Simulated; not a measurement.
# How settings change the result for H-capped GaAs nanowire along [112] (32 atoms), part 2 of 2

One fixed geometry of H-capped GaAs nanowire along [112] (32 atoms) is solved on a ladder of settings. A setting counts as converged where the r.m.s. difference of forces stays under 1 % of the r.m.s. force.

Kohn-Sham DFT, PBE, PAW (set soft_2), plane waves.

The cell: 8 Ga, 8 As and 16 H. Caps of real hydrogen don't mimic the fractional bonds of a polar compound. Beside vacuum, support functions can miss their usual error bounds without a warning.

So far. Step 7 (A changed input): The fault in the input: a value that the key doesn't take (magnetization.spin_polarized = [1, 2]). The fix is to take out magnetization.spin_polarized. Step 8 (Other settings): Forces differ from the reference by 27 meV/Å r.m.s., 5.8 % of their size; the gap by +0.34 eV. It took 16 s and 11 cycles; the reference's time can't be set against it, since the two runs asked for unlike analyses.

## Step 10: The reference in detail (continued)

Valence density in the cb plane at fractional x = 0.328, with atoms of Ga and As and H within 0.2 Å of it. It is the smooth field of the valence electrons, not physical close to the nuclei.

Ten steps, logarithmic in the rise over the least value, from '0' (0 e/Å³) to '9' (21 e/Å³), each cell a mean:
```
0000000000000000000
0000000000000000000
0000000000000000000
0000000000000000000
0000000000000000000
0001000000000000000
0124310000000000000
1234321000000000000
2489841000000112211
2368731000000148962
1112110000000148952
0000000000000122221
0000000000001134431
1000000123222369962
1000001269942246742
0000000258731111110
0000000123321000000
0000000023310000000
0000000000000000000
0000000000000000000
0000000000000000000
0000000000000000000
0000000000000000000
0000000000000000000
```
Columns run along c (6.9 Å), rows up along b (16.2 Å). Atoms in or near the plane, at fractional coordinates: Ga at (0.50, 0.38), As at (0.83, 0.43), Ga at (0.84, 0.58), As at (0.17, 0.63), H at (0.50, 0.28), H at (0.17, 0.72).

Mean intrinsic-atomic-orbital charges: As +0.03, Ga +0.03, H -0.03 e. Charges this small depend on the projection, at times even in sign. By these charges the region 'wire' has given 0.51 e to 'hydrogen'; where the regions aren't neutral units, this includes their ionic charge. The largest share in the top eV of filled states is As p (43 % of the projected weight), and in the lowest eV of empty states Ga p (29 % of the projected weight).

## Step 11: Local order

These statistics describe the geometry on which the runs were made.

Normalised to the volume that the atoms fill. g(r), total and by pair (bins of 0.2 Å):

| r (Å) | total | H-H | H-As | H-Ga | As-As | As-Ga | Ga-Ga |
| --- | --- | --- | --- | --- | --- | --- | --- |
| 1.40 | 0.48 | 0.00 | 1.92 | 0.00 | 0.00 | 0.00 | 0.00 |
| 1.60 | 3.06 | 0.00 | 5.35 | 6.89 | 0.00 | 0.00 | 0.00 |
| 1.80 | 0.00 | 0.00 | 0.00 | 0.00 | 0.00 | 0.00 | 0.00 |
| 2.00 | 0.00 | 0.00 | 0.00 | 0.00 | 0.00 | 0.00 | 0.00 |
| 2.20 | 0.00 | 0.00 | 0.00 | 0.00 | 0.00 | 0.00 | 0.00 |
| 2.40 | 1.91 | 0.34 | 0.00 | 0.00 | 0.00 | 14.60 | 0.00 |
| 2.60 | 0.49 | 0.97 | 0.00 | 0.00 | 0.00 | 1.97 | 0.00 |
| 2.80 | 0.00 | 0.00 | 0.00 | 0.00 | 0.00 | 0.00 | 0.00 |
| 3.00 | 0.00 | 0.00 | 0.00 | 0.00 | 0.00 | 0.00 | 0.00 |
| 3.20 | 1.68 | 1.24 | 2.14 | 3.33 | 0.00 | 0.00 | 0.00 |
| 3.40 | 0.56 | 0.00 | 1.70 | 0.56 | 0.00 | 0.00 | 0.00 |
| 3.60 | 0.00 | 0.00 | 0.00 | 0.00 | 0.00 | 0.00 | 0.00 |
| 3.80 | 0.52 | 2.06 | 0.00 | 0.00 | 0.00 | 0.00 | 0.00 |
| 4.00 | 2.48 | 2.62 | 0.51 | 0.00 | 13.50 | 0.00 | 13.52 |
| 4.20 | 1.39 | 0.00 | 2.89 | 2.68 | 0.00 | 0.00 | 0.00 |
| 4.40 | 0.39 | 0.21 | 0.33 | 1.00 | 0.00 | 0.00 | 0.00 |
| 4.60 | 0.67 | 0.30 | 0.00 | 0.00 | 0.00 | 4.78 | 0.00 |
| 4.80 | 0.49 | 0.28 | 0.00 | 0.09 | 0.00 | 3.17 | 0.00 |
| 5.00 | 0.06 | 0.00 | 0.17 | 0.09 | 0.00 | 0.00 | 0.00 |
| 5.20 | 0.54 | 0.00 | 1.16 | 1.02 | 0.00 | 0.00 | 0.00 |
| 5.40 | 0.71 | 0.21 | 1.25 | 1.39 | 0.00 | 0.00 | 0.00 |
| 5.60 | 0.42 | 0.79 | 0.00 | 0.00 | 1.83 | 0.00 | 1.82 |
| 5.80 | 0.11 | 0.32 | 0.00 | 0.00 | 0.25 | 0.00 | 0.25 |
| 6.00 | 0.40 | 0.00 | 0.62 | 0.96 | 0.00 | 0.00 | 0.00 |
| 6.20 | 0.58 | 0.05 | 0.39 | 0.11 | 0.00 | 3.52 | 0.00 |
| 6.40 | 0.24 | 0.51 | 0.21 | 0.26 | 0.00 | 0.00 | 0.00 |
| 6.60 | 0.85 | 0.33 | 1.64 | 1.44 | 0.00 | 0.00 | 0.00 |
| 6.80 | 0.16 | 0.45 | 0.00 | 0.09 | 0.00 | 0.00 | 0.35 |

Bonds by pair of elements; cutoffs follow the first minimum of g(r), held within bounds set by covalent radii, and pairs that aren't listed don't count as bonded:

| pair A-B | cutoff (Å) | bonds | mean length (Å) | spread (Å) | shortest (Å) | B about A | A about B |
| --- | --- | --- | --- | --- | --- | --- | --- |
| H-As | 1.88 | 8 | 1.52 | 0.032 | 1.47 | 0.5 | 1 |
| H-Ga | 1.99 | 8 | 1.56 | 0.027 | 1.53 | 0.5 | 1 |
| As-Ga | 2.93 | 24 | 2.45 | 0.032 | 2.40 | 3 | 3 |

How many atoms have how many bonded neighbours:

```csv
element,mean,1,4
As,4,0,8
Ga,4,0,8
H,1,16,0
```

First main peaks of g(r), for some of the pairs, lie near 1.52 Å (H-As), 1.55 Å (H-Ga), 4.01 Å (As-As), 2.46 Å (As-Ga) and 4.01 Å (Ga-Ga). By these cutoffs all As atoms have 4, all Ga atoms have 4 and all H atoms have 1 bonded neighbour.

A closer look about As14, which bears the longest force: 9 atoms, nearest first, numbered in the order of the input, with positions taken from that point.

```
atom      x      y      z  distance (Å)  bonds  intrinsic-atomic-orbital charge (e)     Fx     Fy  Fz (eV/Å)
As14   0.00   0.00   0.00          0.00      4                                 0.02  -1.42   1.12      -0.09
 H29   1.21  -0.44   0.70          1.47      1                                 0.05   0.73  -0.16       0.44
Ga13  -0.04  -0.77  -2.29          2.42      4                                 0.02   1.05   0.12      -0.80
 Ga9  -2.04  -0.78   1.17          2.48      4                                 0.04   0.36  -0.39      -0.16
Ga15  -0.04   2.51   0.02          2.51      4                                 0.03   1.04  -0.66      -0.81
 H27  -0.05  -2.30  -2.31          3.26      1                                -0.10  -0.20  -0.63       0.11
 H25  -2.00  -2.33   1.16          3.28      1                                -0.08  -0.09  -0.19       0.03
 H28   1.26  -0.20  -3.06          3.32      1                                -0.13  -0.33   0.15       0.15
 H30   1.26   3.05  -0.71          3.37      1                                -0.10  -0.14   0.13       0.03
```

The column of bonds counts only the pairs H-As within 1.88 Å, H-Ga within 1.99 Å, As-Ga within 2.93 Å; other neighbours, such as metal atoms beside each other in a compound, aren't counted, and periodic images can show an atom twice.

## Step 12: Results

```
free energy per atom                             : -2167.6915 eV/atom
r.m.s. force component                           : 0.4629 eV/Å
gap (highest filled to lowest empty level) : 2.439 eV
wall time of the 6 DFT runs                      : 72 s
```

No finished run tests a higher cutoff or a denser k-mesh on its own, so convergence there is open. Of the numerical variants, support functions low (0.34 %) stays within 1 % of the reference; cutoff 350 eV (1.6 %) lies over 1 %. Among the changes of functional, dispersion, potentials or spin set against this reference that can be judged, functional r2SCAN (500 eV) moves the forces most, by 107 meV/Å r.m.s. (23 %). Left aside here: hamiltonian.pseudopotentials.kind = "nc" and kpoints.mp_grid.shift = [0.0, 0.0, 0.5] (27 meV/Å). At 32 atoms the run with support functions low takes roughly 4.7 times the time of plane waves (whose run also made extra analyses, so the like-for-like ratio is larger), in 10 SCF cycles against 9. Differences between support functions and plane waves include what basis error the plane-wave run still has.

Between filled and empty levels lie 2.44 eV on the run's k-points; the mesh holds the band edges only if they fold onto it, so the gap at this level can be narrower or closed, and states at the surface or the caps may set it. Counting bonds as in the table, all As atoms have 4, all Ga atoms have 4 and all H atoms have 1 bonded neighbour.

What to keep in mind: The geometry was built by rule and isn't relaxed at this level: its force components are 0.46 eV/Å r.m.s.

Measured cost of this study's runs, whether or not they are used above (GaAsH2, 32 atoms, k-mesh 1×1×2), all on 8 threads of AMD EPYC 9R45 (Zen 5), shared host:

| run | level | cutoff | runs | wall time |
| --- | --- | --- | --- | --- |
| SCF and DOS | PBE | 420 eV | 1 | 4.6 s |
| SCF and DOS | PBE | 1142.9 eV | 2 | 16 s each |
| SCF and DOS | PBE | 350 eV | 1 | 3 s |
| SCF | PBE, low-accuracy support functions | 420 eV | 1 | 22 s |
| SCF and DOS | r2SCAN | 500 eV | 1 | 11 s |

[Logs are printed without paths, hosts, clocks, repeated set-up lines and the standing remarks that a program may print on its own settings, such as how far it seeks lower states.]

[Hosts, paths, dates, database ids (printed as entryN), source tags and the programs' standing remarks are cut or masked in the printed files.]
